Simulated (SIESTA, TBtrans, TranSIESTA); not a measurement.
# Transport through Mo chain with one Fe atom in line, part 3 of 4

Wanted: T(E) and the current-voltage curve of Mo chain with one Fe atom in line. The current runs along the third cell vector; the first and last atoms are layers of the leads.

SIESTA 5.4.2, TranSIESTA 5.4.2 and TBtrans 5.4.2; PBE, numerical atomic orbitals (SZP), PseudoDojo norm-conserving files converted to PSML; Green functions with half-infinite leads (the session's first sound run).

So far, conductance (G₀): step 4 (T(E) at 0 V) 3.63.

## 5. Self-consistent junction under bias

This step: PBE, numerical atomic orbitals (SZP), PseudoDojo norm-conserving files converted to PSML; open system by non-equilibrium Green functions (TranSIESTA 5.4.2).

The lower lead's level is set to +0.1 eV and the upper one's to -0.1 eV. The run starts from the density of the voltage before, since a large jump in bias often fails to converge.

The input, DEV.fdf:

```
SystemLabel DEV
NumberOfAtoms 13
NumberOfSpecies 2
%block ChemicalSpeciesLabel
  1 42 Mo
  2 26 Fe
%endblock ChemicalSpeciesLabel
LatticeConstant 1.0 Ang
%block LatticeVectors
  9.000000 0.000000 0.000000
  0.000000 9.000000 0.000000
  0.000000 0.000000 29.200600
%endblock LatticeVectors
AtomicCoordinatesFormat Ang
%block AtomicCoordinatesAndAtomicSpecies
  4.500000 4.500000 1.125000 1
  4.500000 4.500000 3.375000 1
  4.500000 4.500000 5.625000 1
  4.500000 4.500000 7.875000 1
  4.500000 4.500000 10.125000 1
  4.500000 4.500000 12.375000 1
  4.500000 4.500000 14.600300 2
  4.500000 4.500000 16.825600 1
  4.500000 4.500000 19.075600 1
  4.500000 4.500000 21.325600 1
  4.500000 4.500000 23.575600 1
  4.500000 4.500000 25.825600 1
  4.500000 4.500000 28.075600 1
%endblock AtomicCoordinatesAndAtomicSpecies
%block DM.InitSpin
  7 3.00
%endblock DM.InitSpin
XC.Functional GGA
XC.Authors PBE
PAO.BasisSize SZP
PAO.EnergyShift 0.01 Ry
PAO.SplitNorm 0.15
Mesh.Cutoff 300 Ry
ElectronicTemperature 300 K
Spin polarized
MaxSCFIterations 120
SCF.MustConverge true
SCF.DM.Tolerance 0.002
SCF.H.Tolerance 0.03 eV
TS.SCF.DM.Tolerance 0.0001
TS.SCF.H.Tolerance 3.675e-04 Ry
SCF.Mixer.Method Pulay
SCF.Mixer.Weight 0.05
SCF.Mixer.History 4
WriteMullikenPop 1
%block kgrid.MonkhorstPack
  1 0 0 0.0
  0 1 0 0.0
  0 0 6 0.0
%endblock kgrid.MonkhorstPack
%block TS.Elecs
  Left
  Right
%endblock TS.Elecs
%block TS.Elec.Left
  HS ELEC.TSHS
  DM-init bulk
  chemical-potential Left
  semi-inf-direction -A3
  electrode-position 1
  bulk true
  Eta 0.0001 eV
  Out-of-core true
  tbt.Out-of-core false
%endblock TS.Elec.Left
%block TS.Elec.Right
  HS ELEC.TSHS
  DM-init bulk
  chemical-potential Right
  semi-inf-direction +A3
  electrode-position end -1
  bulk true
  Eta 0.0001 eV
  Out-of-core true
  tbt.Out-of-core false
%endblock TS.Elec.Right
%block TS.ChemPots
  Left
  Right
%endblock TS.ChemPots
%block TS.ChemPot.Left
  mu V/2
  contour.eq
    begin
      C-Left
      T-Left
    end
%endblock TS.ChemPot.Left
%block TS.Contour.C-Left
  part circle
  from -110.0 eV + V/2 to -10 kT + V/2
  points 40
  method g-legendre
%endblock TS.Contour.C-Left
%block TS.Contour.T-Left
  part tail
  from prev to inf
  points 10
  method g-fermi
%endblock TS.Contour.T-Left
%block TS.ChemPot.Right
  mu -V/2
  contour.eq
    begin
      C-Right
      T-Right
    end
%endblock TS.ChemPot.Right
%block TS.Contour.C-Right
  part circle
  from -110.0 eV - V/2 to -10 kT - V/2
  points 40
  method g-legendre
%endblock TS.Contour.C-Right
%block TS.Contour.T-Right
  part tail
  from prev to inf
  points 10
  method g-fermi
%endblock TS.Contour.T-Right
TS.Elecs.Neglect.Principal true
TS.Contours.Eq.Pole 2.5 eV
%block TS.Contours.nEq
  neq
%endblock TS.Contours.nEq
%block TS.Contour.nEq.neq
  part line
  from -|V|/2 - 5 kT to |V|/2 + 5 kT
  delta 0.02 eV
  method mid-rule
%endblock TS.Contour.nEq.neq
SaveElectrostaticPotential true
DM.UseSaveDM true
SolutionMethod transiesta
TS.Voltage 0.2 eV
TS.SCF.dQ.Converge false
TS.Contours.nEq.Eta 0.005 eV
```

On the command line:

```bash
> OMP_NUM_THREADS=1 mpirun -n 4 siesta DEV.fdf > main.scf0.2.out
```

Log:

```text
[set-up: chosen lines alone; mixer, timer, moment and ruler lines and repeats of a warning are left out throughout]
                           *  WELCOME TO SIESTA  *
reinit: Reading from file DEV.fdf
reinit: System Label: DEV
Semicore shell(s) with  8 electrons included in the valence for Mo
Semicore shell(s) with  8 electrons included in the valence for Fe
# WARNING: This information might be incomplete!
siesta: System type = chain
initatomlists: Number of atoms, orbitals, and projectors:     13   169   234
redata: Spin configuration                          = collinear
redata: Mesh Cutoff                                 =   300.0000 Ry
redata: Max. number of SCF Iter                     =      120
Total number of electrons:   184.000000
siesta: k-grid: Number of k-points = 4
ts: Voltage                                         =    0.2000 Volts
ts: Electronic temperature                          =  300.000000 K
ts: Solution method                                 =    BTD
ts:           >> Electrodes <<
ts: >> Left
ts:   Semi-infinite direction for electrode         = negative wrt. E3
ts:   Chemical shift                                =    0.100000 eV
ts:   Electronic temperature                        =  300.000000 K
ts:   Bulk H, S in electrode region                 =    T
ts: >> Right
ts:   Semi-infinite direction for electrode         = positive wrt. E3
ts:   Chemical shift                                =   -0.100000 eV
ts:   Electronic temperature                        =  300.000000 K
ts:   Bulk H, S in electrode region                 =    T
ts:            >> Residual contour <<
ts:    Number of poles                              =   16
ts:    Number of poles                              =   16
ts:          >> Equilibrium contour <<
ts:         >> non-Equilibrium contour <<
 Left principal cell is perfect!
 Right principal cell is perfect!
Attempting to read DM, EDM from TSDE file... Succeeded...
                     *  WELCOME TO TRANSIESTA  *
InitMesh: MESH = 96 x 96 x 320 = 2949120
InitMesh: Mesh cutoff (required, used) =   300.000   314.456 Ry
[...]
transiesta: Charge distribution, target =    184.00000
Total charge                  [Q]  :     93.43264     90.55827    183.99090
Device                        [D]  :     37.09501     34.02157
Left                          [E1] :    27.58132     27.58132
Left                 / device [C1] :     0.37805      0.47776
Right                         [E2] :    27.58132     27.58132
Right                / device [C2] :     0.37826      0.47762
Other                         [O]  :      0.41868      0.41868
Excess charge                [dQ]  : -9.09743E-03
ts-q:         D        E1        C1        E2        C2         dQ    Qup-Qdn
ts-q:    71.078    55.163     0.905    55.163     0.792 -0.624E-01  0.286E+01
[...]
iscf     Eharris(eV)        E_KS(eV)     FreeEng(eV)     dDmax    Ef(eV) dHmax(eV)
ts-scf:    1   -33028.003512   -33029.480611   -33029.480611  0.059212 -3.996620  3.117083
ts-q:    71.273    55.163     0.859    55.163     0.870  0.165E+00  0.287E+01
ts-scf:    2   -33030.092522   -33030.879686   -33030.879686  0.090410 -3.996620  4.420566
ts-q:    70.992    55.163     0.873    55.163     0.829 -0.143E+00  0.289E+01
ts-scf:    3   -33027.475468   -33029.632194   -33029.632194  0.054409 -3.996620  1.508500
ts-q:    71.134    55.163     0.877    55.163     0.833  0.696E-02  0.288E+01
ts-scf:    4   -33031.300604   -33030.485637   -33030.485637  0.012839 -3.996620  0.220954
ts-q:    71.119    55.163     0.872    55.163     0.837 -0.946E-02  0.288E+01
ts-scf:    5   -33030.269096   -33030.379570   -33030.379570  0.002606 -3.996620  0.085690
[... cut ...]
[...]
ts-scf:    9   -33030.357438   -33030.388146   -33030.388146  0.001260 -3.996620  0.058153
ts-q:    71.118    55.163     0.865    55.163     0.846 -0.944E-02  0.288E+01
ts-scf:   10   -33030.429013   -33030.408273   -33030.408273  0.000882 -3.996620  0.038046
ts-q:    71.119    55.163     0.865    55.163     0.845 -0.845E-02  0.288E+01
ts-scf:   11   -33030.411933   -33030.410014   -33030.410014  0.000584 -3.996620  0.038914
ts-q:    71.117    55.163     0.865    55.163     0.845 -0.967E-02  0.288E+01
ts-scf:   12   -33030.397053   -33030.403664   -33030.403664  0.001140 -3.996620  0.031660
ts-q:    71.118    55.163     0.865    55.163     0.845 -0.932E-02  0.288E+01
[... 87 further cycles ...]
ts-scf:  100   -33030.393764   -33030.393740   -33030.393740  0.001299 -3.996620  0.005767
ts-q:    71.119    55.163     0.866    55.163     0.842 -0.956E-02  0.286E+01
ts-scf:  101   -33030.393232   -33030.393489   -33030.393489  0.001141 -3.996620  0.005489
ts-q:    71.119    55.163     0.866    55.163     0.842 -0.951E-02  0.286E+01
ts-scf:  102   -33030.394013   -33030.393738   -33030.393738  0.002334 -3.996620  0.004326
ts-q:    71.119    55.163     0.866    55.163     0.842 -0.947E-02  0.286E+01
ts-scf:  103   -33030.394029   -33030.393868   -33030.393868  0.003151 -3.996620  0.004336
ts-q:    71.119    55.163     0.866    55.163     0.842 -0.957E-02  0.286E+01
ts-scf:  104   -33030.392582   -33030.393235   -33030.393235  0.000234 -3.996620  0.003708
ts-q:    71.119    55.163     0.866    55.163     0.842 -0.950E-02  0.287E+01
ts-scf:  105   -33030.393721   -33030.393469   -33030.393469  0.001217 -3.996620  0.003796
ts-q:    71.119    55.163     0.866    55.163     0.842 -0.946E-02  0.287E+01
ts-scf:  106   -33030.393531   -33030.393494   -33030.393494  0.000131 -3.996620  0.004686
ts-q:    71.119    55.163     0.866    55.163     0.842 -0.949E-02  0.287E+01
ts-scf:  107   -33030.392773   -33030.393137   -33030.393137  0.000250 -3.996620  0.004335
ts-q:    71.119    55.163     0.866    55.163     0.842 -0.950E-02  0.287E+01
ts-scf:  108   -33030.393160   -33030.393150   -33030.393150  0.000616 -3.996620  0.004114
ts-q:    71.119    55.163     0.866    55.163     0.842 -0.949E-02  0.287E+01
ts-scf:  109   -33030.392727   -33030.392937   -33030.392937  0.000453 -3.996620  0.004626
ts-q:    71.119    55.163     0.866    55.163     0.842 -0.950E-02  0.287E+01
ts-scf:  110   -33030.393409   -33030.393173   -33030.393173  0.000670 -3.996620  0.004229
ts-q:    71.119    55.163     0.866    55.163     0.842 -0.950E-02  0.287E+01
ts-scf:  111   -33030.393161   -33030.393167   -33030.393167  0.000097 -3.996620  0.004201
SCF Convergence by DM+H criterion
max |DM_out - DM_in|         :     0.0000965543
max |H_out - H_in|      (eV) :     0.0042006907
     Q(TS) - Q(dev)          :    -0.0094988547
SCF cycle converged after 111 iterations
[...]
siesta: E_KS(eV) =           -26278.1322
[...]
Max    2.453188    constrained
[...]
Max    2.453188    constrained
[...]
transiesta: Charge distribution, target =    184.00000
Total charge                  [Q]  :     93.42802     90.56248    183.99050
Device                        [D]  :     37.09360     34.02540
Left                          [E1] :    27.58132     27.58132
Left                 / device [C1] :     0.39459      0.47181
Right                         [E2] :    27.58132     27.58132
Right                / device [C2] :     0.35851      0.48396
Other                         [O]  :      0.41868      0.41868
Excess charge                [dQ]  : -9.49885E-03
[...]
siesta: Final energy (eV):
siesta:  Band Struct. =   -5327.935635
siesta:       Kinetic =    8977.271110
siesta:       Hartree =   20812.954103
siesta:         Edftu =       0.000000
siesta:       Eso     =       0.000000
siesta:    Ext. field =       0.000000
siesta:         Exch. =   -3561.589254
siesta:         Corr. =    -265.316205
siesta:     Bulk bias =       0.000000
siesta:   Exch.-corr. =   -3826.905459
siesta:  Ion-electron =  -51986.383617
siesta:       Ion-ion =    -255.068331
siesta:       Ekinion =       0.000000
siesta: D3 dispersion =       0.000000
siesta:         Total =  -26278.132194
ts:         E-dN  =       0.122196
ts:     Band Stru =   -2160.459103
ts:       Kinetic =    4065.447809
ts:      Ion-elec =  -53826.821289
ts:         Total =  -33030.393167
siesta:         Fermi =      -3.996620
siesta: Atomic forces (eV/Ang):
siesta:      1    0.000000   -0.000000   -0.096634
siesta:      2   -0.000000   -0.000000    0.001667
siesta:      3   -0.000000   -0.000000    0.276587
siesta:      4   -0.000000   -0.000000   -0.256274
siesta:      5   -0.000000    0.000000    1.716778
siesta:      6    0.000000   -0.000000   -1.756292
siesta:      7   -0.000000   -0.000000   -0.080152
siesta:      8   -0.000000   -0.000000    1.718503
siesta:      9   -0.000000   -0.000000   -2.453188
siesta:     10    0.000000   -0.000000    0.895073
siesta:     11   -0.000000   -0.000000    0.006505
siesta:     12   -0.000000   -0.000000    0.012727
siesta:     13   -0.000000   -0.000000   -0.079717
siesta: ----------------------------------------
siesta:    Tot   -0.000000   -0.000000   -0.094416
[...]
WARNING: BASIS_ENTHALPY and BASIS_HARRIS_ENTHALPY files are deprecated. They will be removed in future releases.
[...]
Mulliken Atomic Populations:
Atom #   charge [q] valence [e]      Sz [e]  Species
     1    -0.000000   14.000000    0.000000  Mo
     2     0.000005   13.999995    0.000017  Mo
     3    -0.004548   14.004548   -0.002362  Mo
     4    -0.009971   14.009971   -0.036262  Mo
     5    -0.063885   14.063885   -0.076321  Mo
     6    -0.284489   14.284489    0.242513  Mo
     7     0.730073   15.269927    2.943939  Fe
     8    -0.281667   14.281667    0.171803  Mo
     9    -0.073472   14.073472   -0.315067  Mo
    10    -0.003246   14.003246   -0.057770  Mo
    11     0.000661   13.999339   -0.004990  Mo
    12     0.000037   13.999963    0.000033  Mo
    13     0.000000   14.000000    0.000000  Mo
-------------------------------------------
 Total     0.009499                2.865533
[...]
dhscf: Vacuum level (max, mean) =    0.085858   -0.093850 eV
[...]
Job completed
Job completed
```

Wall time 1.7 min (4 MPI ranks of Arm Neoverse V2, shared host); peak memory 1.2 GiB.

Numbers from this step:

| Property | Result |
| --- | --- |
| excess charge of the open region | -0.0095 e |

Electrostatic, mean over the points within 1.5 Å of the atoms' projections. The potential energy less that at 0 V, bias 0.2 V by z:

z (Å), potential energy less that at 0 V, bias 0.2 V (eV) and a bar from the least value:
```
        0      0.100 #############################
        1      0.098 #############################
        2      0.096 ############################
        3      0.094 ############################
        4      0.093 ############################
        5      0.094 ############################
        6      0.098 #############################
        7      0.108 ##############################
        8      0.099 #############################
        9      0.084 ###########################
       10      0.056 #######################
       11      0.014 #################
       12      0.064 ########################
       13      0.035 ####################
       14      0.002 ###############
       15      0.001 ###############
       16     -0.023 ############
       17     -0.089 ###
       18     -0.018 #############
       19     -0.056 #######
       20     -0.081 ####
       21     -0.102 #
       22     -0.110 
       23     -0.102 #
       24     -0.096 ##
       25     -0.095 ##
       26     -0.095 ##
       27     -0.097 ##
       28     -0.098 ##
       29     -0.100 #
```

Mulliken moment by atom:

```tsv
atom	Mulliken moment (μB)
Mo1	0.00
Mo2	0.00
Mo3	0.00
Mo4	-0.04
Mo5	-0.08
Mo6	0.24
Fe7	2.94
Mo8	0.17
Mo9	-0.32
Mo10	-0.06
Mo11	-0.01
Mo12	0.00
Mo13	0.00
```

The open region is not held to a fixed charge; it ends 0.0095 electron under neutrality, which is small. Over a third of the bias falls in the electrode layers or within 2 Å of them; a longer scattering region was not tried.

## 6. Transmission and current under bias

This step: PBE, numerical atomic orbitals (SZP), PseudoDojo norm-conserving files converted to PSML; open system by non-equilibrium Green functions (TBtrans 5.4.2).

The transmission is formed anew from the Hamiltonian under bias, and the current is its integral weighted by the difference of the leads' Fermi functions.

The input, TBT.fdf:

```
TS.Voltage 0.2 eV
%block TBT.k
  1 0 0 0.0
  0 1 0 0.0
  0 0 1 0.0
%endblock TBT.k
%block TBT.Contour.line
  from -2.0125 eV to 2.0125 eV
  delta 0.025 eV
  method mid-rule
%endblock TBT.Contour.line
TBT.T.Bulk true
TBT.DOS.Gf true
TBT.T.Eig 3
TBT.Elecs.Eta 0.0001 eV
TBT.DOS.A true
TBT.Current.Orb true
%include DEV.fdf
```

On the command line:

```bash
> OMP_NUM_THREADS=1 mpirun -n 4 tbtrans TBT.fdf > main.tbt0.2.out
```

Log:

```text
[set-up: chosen lines alone; mixer, timer, moment and ruler lines and repeats of a warning are left out throughout]
                           *  WELCOME TO TBtrans  *
reinit: Reading from file TBT.fdf
reinit: System Label: DEV
tbt: Number of transport k-points = 1
tbt: Electronic temperature (reference)             =  300.0000 K
tbt: Voltage                                        =    0.2000 Volts
tbt:           >> Electrodes <<
tbt: >> Left
tbt:   Chemical shift                               =    0.100000 eV
tbt:   Electronic temperature                       =  300.000000 K
tbt:   Electrode self-energy imaginary Eta          =  0.1000E-03 eV
tbt: >> Right
tbt:   Chemical shift                               =   -0.100000 eV
tbt:   Electronic temperature                       =  300.000000 K
tbt:   Electrode self-energy imaginary Eta          =  0.1000E-03 eV
ts:              >> TBtrans contour <<
 Left principal cell is perfect!
 Right principal cell is perfect!
Region (5): [A]-device
  [ 5 -- 9 ]
  [ 1 -- 4 ]
  [ 5 -- 8 ]
  [ 10 -- 13 ]
  [ 6 -- 9 ]
Region (2): [TRI] device region
tbt: [memory] sum of electrode and sparse: 610.801 kB
tbt: Estimated file size of DEV.TBT_UP.nc: 2.284 MB
[...]
Currents (ensure entire Fermi function window):
Left -> Right, V [V] / I [A]: 0.200000     V / 0.205343E-04 A
Left -> Right, V [V] / P [W]: 0.200000     V / -.205355E-05 W
[...]
tbt: Estimated file size of DEV.TBT_DN.nc: 2.284 MB
[...]
Currents (ensure entire Fermi function window):
Left -> Right, V [V] / I [A]: 0.200000     V / 0.355919E-04 A
Left -> Right, V [V] / P [W]: 0.200000     V / -.345397E-05 W
```

Wall time 2 s (4 MPI ranks); peak memory 0.19 GiB.

This step gave:

| Item | Value |
| --- | --- |
| transmission of spin up | 2.648 |
| transmission of spin down | 4.582 |
| current | 5.61e-5 A, both spins |

Each spin; bias 0.2 V. The transmission by energy, zero at the mean Fermi level:

```tsv
energy (eV)	up	down
-2.000	2.25	2.29
-1.800	2.24	2.44
-1.600	2.22	2.31
-1.400	2.29	2.85
-1.200	2.49	3.33
-1.000	2.59	3.51
-0.800	2.62	3.64
-0.600	2.64	3.77
-0.400	2.67	3.94
-0.200	2.66	4.18
0.000	2.65	4.58
0.200	2.66	5.14
0.400	2.71	5.67
0.600	2.78	5.90
0.625	2.79	5.91
0.800	2.87	5.77
1.000	2.98	5.30
1.200	3.09	4.49
1.400	3.14	3.81
1.600	3.06	3.75
1.800	2.74	3.60
2.000	2.00	2.96
```

The current is 56.1 μA for both spins, so I/V is 3.62 G0. TBtrans prints each spin apart. By hand: Landauer's sum over the window from -0.1 to 0.1 eV: T (mean of the spins) at five even points is 3.50, 3.56, 3.61, 3.68, 3.75, Simpson's rule gives a mean of 3.62, and I ≈ 77.48 µS × 3.62 × 0.2 V = 56.1 μA, with sharp Fermi edges.

[end of part 3 of 4]

[Logs are printed without paths, hosts, clocks, repeated set-up lines and the standing remarks that a program may print on its own settings, such as how far it seeks lower states.]

[Hosts, paths, dates, database ids (printed as entryN), source tags and the programs' standing remarks are cut or masked in the printed files.]

[The hand estimate by Mott's formula is printed only where it lies within 25 % of the full integral.]
